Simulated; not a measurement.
Computed results, one entry a study.

### Ge(111) slab, H on both faces (54 atoms): from LDA to hybrid functionals

The cell holds 54 atoms: 36 Ge and 18 H. Its edges and angles: a = 12.002 Å, b = 12.002 Å, c = 19.143 Å, α = 90.0°, β = 90.0°, γ = 120.0°. It derives from Ge (diamond-structure). diamond-structure Ge (a = 5.658 A), (111) slab of 4 atomic planes, 3 x 3 surface cells, H on the broken bonds of both faces, 12 A of vacuum; displaced by a Gaussian of 0.02 A. Regions: slab, 36 atoms (36 Ge); hydrogen, 18 atoms (18 H). Vacuum lies along c.

```yaml
method: Kohn-Sham DFT, PBE, PAW (set soft_2), plane waves (and 5 further levels or steps)
program: unnamed code
settings_of_one_run: cutoff 420 eV, 1×1×1 k-mesh, Gaussian occupations, smearing width 0.05 eV, threads 4, repeats 1×1×1, PAW set soft 2
cost: 6 runs, 13 min in all on 4 threads of Arm Neoverse V2, shared host (the runs of this entry)
notes: One k-point samples the zone, so gaps and level spacings can miss the band edges. The program’s warnings: xc potential rough in thin density. The geometry was built by rule, was displaced at random and isn’t relaxed at this level: its force components are 0.37 eV/Å r.m.s.
free_energy_per_atom: -2868.3919 eV/atom
r_m_s_force_component: 0.3714 eV/Å
spacing_of_highest_filled_and_lowest_empty_level: 0.7612 eV
potential_in_mid_vacuum_over_the_fermi_level: 3.871 eV
wall_time_of_the_6_dft_runs: 13 min
```

In order of size, the gap is 0.610 eV (LDA), 0.700 eV (PBEsol), 0.761 eV (PBE), 1.08 eV (r2SCAN), 1.58 eV (HSE06) and 2.29 eV (PBE0). Among the changes of functional, dispersion, potentials or spin set against this reference, functional LDA moves the forces most, by 100 meV/Å r.m.s. (27 %).

[Logs are printed without paths, hosts, clocks, repeated set-up lines and the standing remarks that a program may print on its own settings, such as how far it seeks lower states.]

[Hosts, paths, dates, database ids (printed as entryN), source tags and the programs' standing remarks are cut or masked in the printed files.]
